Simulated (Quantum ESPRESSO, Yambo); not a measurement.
# BP (honeycomb monolayer): G0W0 with Yambo, start to end, part 2 of 2

How does a plane-wave GW calculation on BP (honeycomb monolayer) run from the first input to the gap?

Quantum ESPRESSO 7.5 and Yambo 5.3.0; PBE and many-body steps on it, plane waves. Known limits of the many-body steps: not at the basis limit.

So far. Step 3 (Bands along the symmetry lines): The gap is 0.899 eV, as in the run before at this level. Step 4 (Empty states on the mesh, 9×9×1 mesh, 62 bands): On this mesh the gap is 0.899 eV.

### 5. Conversion and set-up

This step: Yambo 5.3.0; conversion and set-up on PBE, plane waves, norm-conserving pseudopotentials.

The states are converted to the many-body program's format and the q mesh is built.

Started as:

```
$ (cd o/x.save; p2y > p2y.log; mv SAVE ../..); yambo > setup.log
```

Log:

```text
 Yambo, version 5.3.0

 [02] CORE Variables Setup
 =========================

  [02.01] Unit cells
  ==================

  Cell kind             :  HCP
  Atoms in the cell     :  B  P
  number of B  atoms    :  1
  number of P  atoms    :  1

  List of atomic masses
  Mass of B     :  10.81000
  Mass of P     :  30.97400

  List of atomic coordinates    : [cc]
  B1       : -0.49256E-09   3.5055       13.228      order 1
  P1       :   3.03585   1.75275  13.22808  order 2

  Alat factors          :   6.07170   5.25824  26.45617 [a.u.]
  Direct lattice volume :  844.6515 [a.u.]
  Direct lattice vectors:  A[ 1 ]  A[ 2 ]  A[ 3 ]
   A[ 1 ]:   1.0000      0.71877E-10   0.0000      [iru]
    6.0717      0.37795E-09   0.0000      [cc]
   A[ 2 ]: -0.500000  1.000000  0.000000  [iru]
  -3.035848  5.258243  0.000000  [cc]
   A[ 3 ]:  0.000000  0.000000  1.000000  [iru]
    0.00000   0.00000  26.45617  [cc]

  Recip. lattice volume :  0.293672 [a.u.]
  Recip. lattice vectors:  B[ 1 ]  B[ 2 ]  B[ 3 ]
   B[ 1 ]:  1.000000  0.500000  0.000000  [iku]
   1.034832  0.597461 -0.000000  [cc]
   B[ 2 ]: -0.71877E-10   1.0000       0.0000      [iku]
  -0.74380E-10   1.1949       0.0000      [cc]
   B[ 3 ]:  0.000000  0.000000  1.000000  [iku]
   0.000000 -0.000000  0.237494  [cc]

  [02.02] Symmetries
  ==================

  Inversion symmetry    : yes
  Spatial inversion     : no
  Inversion index       :  13
  K-space Time-reversal : yes
  Magnetic symmetries   : no
  Time-reversal derived K-space symmetries:  13  24
  Group table correct   : yes
  Symmetries units      :  [cc]

   [S  1]:   1.0000     -0.10876E-26   0.0000      0.16444E-16   1.0000       0.0000       0.0000       0.0000       1.0000
   [S  2]:  -1.0000     -0.12449E-09   0.0000     -0.10781E-09   1.0000       0.0000       0.0000       0.0000      -1.0000
   [S  3]: -0.500000  0.866025  0.000000 -0.866025 -0.500000  0.000000  0.000000  0.000000  1.000000
[...]
[S  9]: -0.500000 -0.866025  0.000000  0.866025 -0.500000  0.000000  0.000000  0.000000 -1.000000
   [S 10]: -0.500000  0.866025  0.000000 -0.866025 -0.500000  0.000000  0.000000  0.000000 -1.000000
     [... 12 further rows ...]
   [S*23]: -0.500000 -0.866025 -0.000000 -0.866025  0.500000 -0.000000 -0.000000 -0.000000 -1.000000
   [S*24]: -0.500000  0.866025 -0.000000  0.866025  0.500000 -0.000000 -0.000000 -0.000000 -1.000000

  [02.03] Reciprocal space
  ========================

  nG shells         :  3110
  nG charge         :   63979
  nG WFs            :  10039
  nC WFs            :   8046
  G-vecs. in first 80 shells:  [ Number ]
     1    3    5    7    9   11   17   29   41
    53   55   67   69   81   93   95  107  113
   125  137  139  151  163  175  177  189  195
[...]
787   799   801   825   837   849   861   873
  ...
  Shell energy in first 80 shells:  [ mHa ]
[...]
WF components:   7899
  K [ 2]         [rlu]:  0.16784E-26  0.11111       0.0000
         WF components:   7938
  K [ 3]         [rlu]:  0.33569E-26  0.22222       0.0000
         WF components:   7980
[...]
K [ 8]         [rlu]:  0.111111  0.333333  0.000000
[...]
K [ 9]         [rlu]:  0.111111  0.444444  0.000000
[...]
K [10]         [rlu]:  0.222222  0.222222  0.000000
[...]
K [11]         [rlu]:  0.222222  0.333333  0.000000
         WF components:   8013
  K [12]         [rlu]:  0.333333  0.333333  0.000000
         WF components:   8046

  [02.05] Energies & Occupations
  ==============================

  [X] === General ===
  [X] Electronic Temperature                        :  0.000000  0.000000 [eV K]
  [X] Bosonic    Temperature                        :  0.000000  0.000000 [eV K]
  [X] Finite Temperature mode                       : no
  [X] El. density                                   :  0.63916E+23 [cm-3]
  [X] Fermi Level                                   : -2.490705 [eV]

  [X] === Gaps and Widths ===
  [X] Conduction Band Min                           :  0.898596 [eV]
  [X] Valence Band Max                              :  0.000000 [eV]
  [X] Filled Bands                                  :   4
  [X] Empty Bands                                   :    5   62
  [X] Direct Gap                                    :  0.898596 [eV]
  [X] Direct Gap localized at k                     :  12
  [X] Indirect Gap                                  :  0.898596 [eV]
  [X] Indirect Gap between kpts                     :  12  12
  [X] Last valence band width                       :  2.750236 [eV]
  [X] 1st conduction band width                     :  3.404645 [eV]

  E @ K [ 1]:  [eV]
  -13.68544  -4.13785  -1.66564  -1.66564   3.75802   4.65613   4.65613   5.07504
  occ @ K [ 1]
[...]
E @ K [ 2]:  [eV]
[...]
occ @ K [ 2]
[...]
E @ K [ 3]:  [eV]
[...]
occ @ K [ 3]
[...]
E @ K [ 8]:  [eV]
[...]
occ @ K [ 8]
[...]
E @ K [ 9]:  [eV]
[...]
occ @ K [ 9]
[...]
E @ K [10]:  [eV]
[...]
occ @ K [10]
[...]
E @ K [11]:  [eV]
[...]
occ @ K [11]
[...]
E @ K [12]:  [eV]
  -10.26451  -7.90812  -6.26471   0.00000   0.89860   6.39672   7.27228   8.46021
  occ @ K [12]
   2.000000  2.000000  2.000000  2.000000  0.000000  0.000000  0.000000  0.000000

 [03] Transferred momenta grid and indexing
 ==========================================

 IBZ Q-points                                      :  12
 BZ  Q-points                                      :   81

 K/Q-points units:
 rlu = crystal or reduced units; cc = cartesian coordinates; iku = interal k-units

 Q [ 1]         [rlu]:  0.000000  0.000000  0.000000
 Q [ 2]         [rlu]:  0.21098E-17  0.11111       0.0000
 Q [ 3]         [rlu]:  0.42196E-17  0.22222       0.0000
[...]
Q [ 8]         [rlu]:  0.111111  0.333333  0.000000
 Q [ 9]         [rlu]:  0.111111  0.444444  0.000000
 Q [10]         [rlu]:  0.222222  0.222222  0.000000
 Q [11]         [rlu]:  0.222222  0.333333  0.000000
 Q [12]         [rlu]:  0.333333  0.333333  0.000000

  [03.01] X indexes
  =================

   [03.01.01] Sigma indexes
   ========================

 [06] Game Over & Game summary
```

### 6. Screening and self-energy, 9×9×1 mesh, 62 bands, screening to 108.8 eV

G0W0 replaces the xc potential by the self-energy, built once from these orbitals. Only a window of levels is corrected, while the sums run over the empty bands that the input names.

This step: G0W0 on PBE, plane waves, norm-conserving pseudopotentials.

File gw1.in:

```
HF_and_locXC
gw0
dyson
ppa
em1d
rim_cut
rim_w
RandQpts= 3000000
RandGvec= 100 RL
CUTGeo= "slab z"
RandGvecW= 9 RL
EXXRLvcs= 68 Ry
VXCRLvcs= 272 Ry
Chimod= "HARTREE"
% BndsRnXp
 1 | 62 |
%
NGsBlkXp= 8 Ry
% LongDrXp
 1 | 1 | 0 |
%
% GbndRnge
 1 | 62 |
%
DysSolver= "n"
ExtendOut
PPAPntXp= 27.21138 eV
% QPkrange
 1 | 12 | 1 | 8 |
%
```

Started as:

```
$ OMP_NUM_THREADS=1 mpirun -n 4 yambo -F gw1.in -J gw1 -C gw1 > gw1.log
```

Log:

```text
 Yambo, version 5.3.0

 [02] CORE Variables Setup
 =========================

  [... cell, symmetries and grids as in the set-up ...]

  [02.05] Energies & Occupations
  ==============================

  [X] === General ===
  [X] Electronic Temperature                        :  0.000000  0.000000 [eV K]
  [X] Bosonic    Temperature                        :  0.000000  0.000000 [eV K]
  [X] Finite Temperature mode                       : no
  [X] El. density                                   :  0.63916E+23 [cm-3]
  [X] Fermi Level                                   : -2.490705 [eV]

  [X] === Gaps and Widths ===
  [X] Conduction Band Min                           :  0.898596 [eV]
  [X] Valence Band Max                              :  0.000000 [eV]
  [X] Filled Bands                                  :   4
  [X] Empty Bands                                   :    5   62
  [X] Direct Gap                                    :  0.898596 [eV]
  [X] Direct Gap localized at k                     :  12
  [X] Indirect Gap                                  :  0.898596 [eV]
  [X] Indirect Gap between kpts                     :  12  12
  [X] Last valence band width                       :  2.750236 [eV]
  [X] 1st conduction band width                     :  3.404645 [eV]

 [03] Transferred momenta grid and indexing
 ==========================================

 IBZ Q-points                                      :  12
 BZ  Q-points                                      :   81

 K/Q-points units:
 rlu = crystal or reduced units; cc = cartesian coordinates; iku = interal k-units

 Q [ 1]         [rlu]:  0.000000  0.000000  0.000000
 Q [ 2]         [rlu]:  0.21098E-17  0.11111       0.0000
 Q [ 3]         [rlu]:  0.42196E-17  0.22222       0.0000
 Q [ 4]         [rlu]:  0.63294E-17  0.33333       0.0000
 Q [ 5]         [rlu]:  0.84392E-17  0.44444       0.0000
 Q [ 6]         [rlu]:  0.111111  0.111111  0.000000
 Q [ 7]         [rlu]:  0.111111  0.222222  0.000000
 Q [ 8]         [rlu]:  0.111111  0.333333  0.000000
 Q [ 9]         [rlu]:  0.111111  0.444444  0.000000
 Q [10]         [rlu]:  0.222222  0.222222  0.000000
 Q [11]         [rlu]:  0.222222  0.333333  0.000000
 Q [12]         [rlu]:  0.333333  0.333333  0.000000

 [04] Coloumb potential Random Integration (RIM)
 ===============================================

 Performing RIM of v_slab

  [04.01] RIM initialization
  ==========================

  * Diagonal components only detected *

  8 x (sBL volume)        :  0.029005 [a.u.]
  sBZ random points       :  3000000
  Points outside the sBZ  :  24001124
  RL volume               :  0.293672 [a.u.]
  Integrated volume       :  0.293658 [a.u.]

  [04.02] RIM integrals
  =====================

  Gamma point sphere radius             :  0.031175 [a.u.]
  Points outside the sphere             :  2398760
  [Int_sBZ(q=0) 1/q^2]*(Vol_sBZ)^(-1/3) =:  7.241914
                                 should be <:  7.795600

  Summary of Coulomb integrals for non-metallic bands |Q|[au] RIM/Bare

  Q [1] 0.100000E-4 0.928975 * Q [2] 0.132769 0.899213
  Q [6] 0.229963 0.987876 * Q [3] 0.265538 0.999048
  Q [7] 0.351274 1.008890 * Q [4] 0.398307 1.009723
  Q [10] 0.459925 1.009142 * Q [8] 0.478705 1.008838
  Q [5] 0.531076 1.007832 * Q [11] 0.578727 1.006894
  Q [9] 0.608424 1.006371 * Q [12] 0.689888 1.005094
  Non-periodic chartesian directions : none
  Optical renormalization            :  26.45617 [au]
  Polarizability dimension           : length

 [05] Coloumb potential CutOffslab
 =================================

 Cut directionsZ
 Slab Cutoff:Z
 Symmetry test passed : yes

 [06] Dipoles
 ============

  [06.01] Setup: observables and procedures
  =========================================

 [07] Dynamic Dielectric Matrix (PPA)
 ====================================

 [WR./gw1//ndb.pp]---------------------------------------------------------------
  Brillouin Zone Q/K grids (IBZ/BZ)                :   12   81   12   81
  RL vectors                                       :  10053 [WF]
  Coulomb cutoff potential                         : slab z
  Electronic Temperature                           :  0.000000 [K]
  Bosonic    Temperature                           :  0.000000 [K]
  PPA    diel. fun.  energies                      : Perdew, Burke & Ernzerhof(X)+Perdew, Burke & Ernzerhof(C)
  wavefunctions                                    : Perdew, Burke & Ernzerhof(X)+Perdew, Burke & Ernzerhof(C)
  Global Gauge                                     : length
  X matrix size                                    :   331
  X band range                                     :    1   62
  X e/h energy range                               : -1.000000 -1.000000 [eV]
  X Time ordering                                  : R
  X Hxc Kernel                                     : HARTREE
  X Drude frequency                                :  0.000000  0.000000
  X poles                                          :  100.0000 [o/o]
  RL vectors in the sum                            :  10053
  [r,Vnl] included                                 : yes
  Field direction                                  :  0.707107E-5  0.707107E-5   0.00000
  BZ energy Double Grid                            : no
  BZ energy DbGd points                            : 0
  BZ Q point size factor                           : -1.000000
  X Optical Averaged directions                    : none

 [08] Local Exchange-Correlation + Non-Local Fock
 ================================================

 [VXC] Plane waves :   63979
 [EXS] Plane waves :   7923

 QP @ state[ 1 ] K range:   1  12
 QP @ state[ 1 ] b range:   1   8

 [xc] Functional : Perdew, Burke & Ernzerhof(X)+Perdew, Burke & Ernzerhof(C)
 [xc] LIBXC used to calculate xc functional
  PP Number of Atomic Species                      :  2
  NLCC RL compoments                               :   63979
  PP Number of Atomic Species                      :  2
  NLCC RL compoments                               :   63979

 [xc] E_xc :  -2.750792 [Ha]
      E_xc :  -5.501584 [Ry]

  Local XC kind (lXC) : Perdew, Burke & Ernzerhof(X)+Perdew, Burke & Ernzerhof(C)
  Non-Local XC kind (nlXC) : Hartree-Fock

  Corrections @ K [1] :  [eV]
 <1|nlXC|1> = -20.37752  0.52281E-17 <1|lXC|1> = -12.36336 -0.18882E-15
 <2|nlXC|2> = -14.01367 -0.89568E-18 <2|lXC|2> = -10.11560  0.47204E-16
 <3|nlXC|3> = -16.22386 -0.43109E-17 <3|lXC|3> = -13.53967  0.50497E-30
 <4|nlXC|4> = -16.22386  0.41253E-17 <4|lXC|4> = -13.53967 -0.37763E-15
 <5|nlXC|5> = -1.494055  0.81841E-19 <5|lXC|5> = -4.000692 -0.11073E-23
 <6|nlXC|6> = -6.554429  0.80437E-18 <6|lXC|6> = -11.86837 -0.18882E-15
 <7|nlXC|7> = -6.554428 -0.18548E-17 <7|lXC|7> = -11.86837  0.47204E-16
 <8|nlXC|8> = -0.421490  0.33917E-19 <8|lXC|8> = -1.998351  0.47204E-16

  Corrections @ K [2] :  [eV]
 <1|nlXC|1> = -20.31281 -0.37590E-17 <1|lXC|1> = -12.37990 -0.18882E-15
 <2|nlXC|2> = -13.90805 -0.24745E-17 <2|lXC|2> = -10.13865  0.37763E-15
[...]
Corrections @ K [3] :  [eV]
[...]
Corrections @ K [4] :  [eV]
[...]
Corrections @ K [5] :  [eV]
[...]
[... 6 further k-points ...]
  Corrections @ K [12] :  [eV]
[...]
<4|nlXC|4> = -11.79140  0.67052E-17 <4|lXC|4> = -10.93848  0.28323E-15
 <5|nlXC|5> = -7.386304  0.68914E-17 <5|lXC|5> = -10.58338 -0.94408E-16
 <6|nlXC|6> = -3.308433  0.30663E-18 <6|lXC|6> = -7.644517 -0.17702E-16
 <7|nlXC|7> = -4.993633  0.15422E-18 <7|lXC|7> = -10.95073 -0.25754E-28
 <8|nlXC|8> = -4.833619 -0.82534E-18 <8|lXC|8> = -10.16117 -0.18882E-15

  [08.01] Hartree-Fock occupations report
  =======================================

  [Hartree-Fock] === General ===
  [Hartree-Fock] Electronic Temperature             :  0.000000  0.000000 [eV K]
  [Hartree-Fock] Bosonic    Temperature             :  0.000000  0.000000 [eV K]
  [Hartree-Fock] Finite Temperature mode            : no
  [Hartree-Fock] El. density                        :  0.63916E+23 [cm-3]
  [Hartree-Fock] Fermi Level                        : -2.490705 [eV]

  [Hartree-Fock] === Gaps and Widths ===
  [Hartree-Fock] Conduction Band Min                :  4.095669 [eV]
  [Hartree-Fock] Valence Band Max                   : -0.852918 [eV]
  [Hartree-Fock] Filled Bands                       :   4
  [Hartree-Fock] Empty Bands                        :    5   62
  [Hartree-Fock] Direct Gap                         :  4.948587 [eV]
  [Hartree-Fock] Direct Gap localized at k          :  12
  [Hartree-Fock] Indirect Gap                       :  4.948587 [eV]
  [Hartree-Fock] Indirect Gap between kpts          :  12  12
  [Hartree-Fock] Last valence band width            :  4.902579 [eV]
  [Hartree-Fock] 1st conduction band width          :  5.353836 [eV]

 [09] Dyson equation: Newton solver
 ==================================

  [09.01] RIM-W interpolation
  ===========================

  [WARNING] RIM-W works only for 2D semiconductors with slab cutoff
  Found compatible q grid: 2D
  q_min[ 1 ]:  0.11111      0.63699E-12   0.0000     [rlu]
   0.111111  0.055556  0.000000 [iku]
  q_min[ 2 ]:  0.21098E-17  0.11111       0.0000     [rlu]
  -0.79863E-11  0.11111       0.0000     [iku]
  G-vectors :   9
  G-vectors loaded:   61
  Number of interpolated frequencies:  2

  Evaluating coefficients q = 0
  Evaluating coefficients q = 0

  [09.02] RIM-W integrals
  =======================

  8 x (sBL volume)        :  0.029005 [a.u.]
  sBZ random points       :  3000000
  Points outside the sBZ  :  24001124
  RL volume               :  0.293672 [a.u.]
  Integrated volume       :  0.293658 [a.u.]

  [09.03] RIM integrals
  =====================

  Comparison between head Wc = W - v averages: < Wc > [au] RIM-W/RIM

   < -Wc [Q = 1] > 0.282610E-1 0.454088E-4 * < -Wc [Q = 2] > 0.004782 0.004660
   < -Wc [Q = 3] > 0.946398E-3 0.927860E-3 * < -Wc [Q = 4] > 0.323424E-3 0.319690E-3
   < -Wc [Q = 5] > 0.145434E-3 0.144337E-3 * < -Wc [Q = 6] > 0.001358 0.001325
   < -Wc [Q = 7] > 0.452292E-3 0.445843E-3 * < -Wc [Q = 8] > 0.194393E-3 0.192732E-3
   < -Wc [Q = 9] > 0.989237E-4 0.983673E-4 * < -Wc [Q = 10] > 0.216445E-3 0.214396E-3
   < -Wc [Q = 11] > 0.114163E-3 0.113493E-3 * < -Wc [Q = 12] > 0.691875E-4 0.689073E-4

  Comparison between head Wc = W - v averages: < Wc > [au] RIM-W/RIM

   < -Wc [G = 1,G`=0] > 0.282610E-1 0.454088E-4 * < -Wc [G = 2,G`=0] >-0.001299 0.000000
   < -Wc [G = 3,G`=0] >-0.001299 0.000000 * < -Wc [G = 4,G`=0] > 0.731440E-4  0.00000
   < -Wc [G = 5,G`=0] > 0.731440E-4  0.00000 * < -Wc [G = 6,G`=0] >-0.280097E-4  0.00000
   < -Wc [G = 7,G`=0] >-0.280097E-4  0.00000 * < -Wc [G = 8,G`=0] >-0.357060E-5  0.00000
   < -Wc [G = 9,G`=0] >-0.357060E-5  0.00000

 [10] G0W0 (W PPA)
 =================

 [  GW  ] Bands range     :    1   62
 [GW/PPA] G damping       :  0.100000 [eV]

 QP @ state[ 1 ] K range:   1  12
 QP @ state[ 1 ] b range:   1   8

  Sc/G bands                                       :    1   62
  Sc/G damping                                     :  0.100000 ev
  Sc bands terminator                              : no
  Sx RL components                                 :   7923

  QP @ state[ 1 ] K range                          :   1  12
  QP @ state[ 1 ] b range                          :   1   8
  GF energies kind                                 : Perdew, Burke & Ernzerhof(X)+Perdew, Burke & Ernzerhof(C)
  GF WF`s kind                                     : Perdew, Burke & Ernzerhof(X)+Perdew, Burke & Ernzerhof(C)
  Xs energies kind                                 : Perdew, Burke & Ernzerhof(X)+Perdew, Burke & Ernzerhof(C)
  Xs WF`s kind                                     : Perdew, Burke & Ernzerhof(X)+Perdew, Burke & Ernzerhof(C)

 [14] Game Over & Game summary
```

This step gave:

```yaml
g0w0_gap_on_the_mesh: 1.931 eV
starting_gap_on_the_mesh: 0.8986 eV
k_of_the_valence_top: 0.3333, 0.3333, 0
k_of_the_conduction_bottom: 0.3333, 0.3333, 0
least_direct_g0w0_gap_on_the_computed_points: 1.931 eV
z_at_the_valence_top: 0.7200
z_at_the_conduction_bottom: 0.7205
```

The gap on the mesh goes from 0.90 eV to 1.93 eV, a correction of +1.03 eV.

Limits: finite bands, cutoff and mesh. v1 is the top filled band, c1 the lowest empty one. Levels before and after the correction, in eV, zero at the valence-band top of each column:

```csv
,conduction bottom,valence top
Kohn-Sham,0.90,0.00
G0W0,1.93,0.00
```

```
                        level  energy (eV)
Kohn-Sham  (0.333 0.333 0) v4      -10.264
Kohn-Sham  (0.333 0.333 0) v3       -7.908
Kohn-Sham  (0.333 0.333 0) v2       -6.265
Kohn-Sham  (0.333 0.333 0) v1        0.000
Kohn-Sham  (0.333 0.333 0) c1        0.899
Kohn-Sham  (0.333 0.333 0) c2        6.397
Kohn-Sham  (0.333 0.333 0) c3        7.272
Kohn-Sham  (0.333 0.333 0) c4        8.460
     G0W0  (0.333 0.333 0) v4      -10.087
     G0W0  (0.333 0.333 0) v3       -8.183
     G0W0  (0.333 0.333 0) v2       -6.447
     G0W0  (0.333 0.333 0) v1        0.000
     G0W0  (0.333 0.333 0) c1        1.931
     G0W0  (0.333 0.333 0) c2        7.310
     G0W0  (0.333 0.333 0) c3        8.677
     G0W0  (0.333 0.333 0) c4        9.740
```

### 7. Where the time went

Times are wall times on the hardware named with each run, good to a factor of about two.

```
                          step    time  memory (GiB)
                  ground state   6.8 s          0.33
bands along the symmetry lines   4.4 s          0.25
      empty states on the mesh    12 s          0.41
```

### 8. Summary of results

| Item | Value |
| --- | --- |
| PBE gap | 0.90 eV, direct |
| G0W0 gap on the mesh | 1.93 eV |
| GW settings | 9×9×1 mesh, 62 bands, screening to 108.8 eV, Godby-Needs plasmon pole |
| known limits | not at the basis limit |

G0W0 moves the gap on the mesh from 0.90 eV to 1.93 eV (+1.03 eV), with Z of 0.72 and 0.72 at the edges. The dearest step here is «screening and self-energy». Bands and cutoff are finite, so the gap is not at the basis limit. The miss can reach some tenths of an eV and take either sign; the mesh is an error of its own.

[Paths, hosts, dates, memory and timing lines, banners, echoed tables and standing remarks are left out of the program output.]

[Logs are printed without paths, hosts, clocks, repeated set-up lines and the standing remarks that a program may print on its own settings, such as how far it seeks lower states.]

[Runs of the session that timed out or met a known fault of the program may be left out.]

[Hosts, paths, dates, database ids (printed as entryN), source tags and the programs' standing remarks are cut or masked in the printed files.]
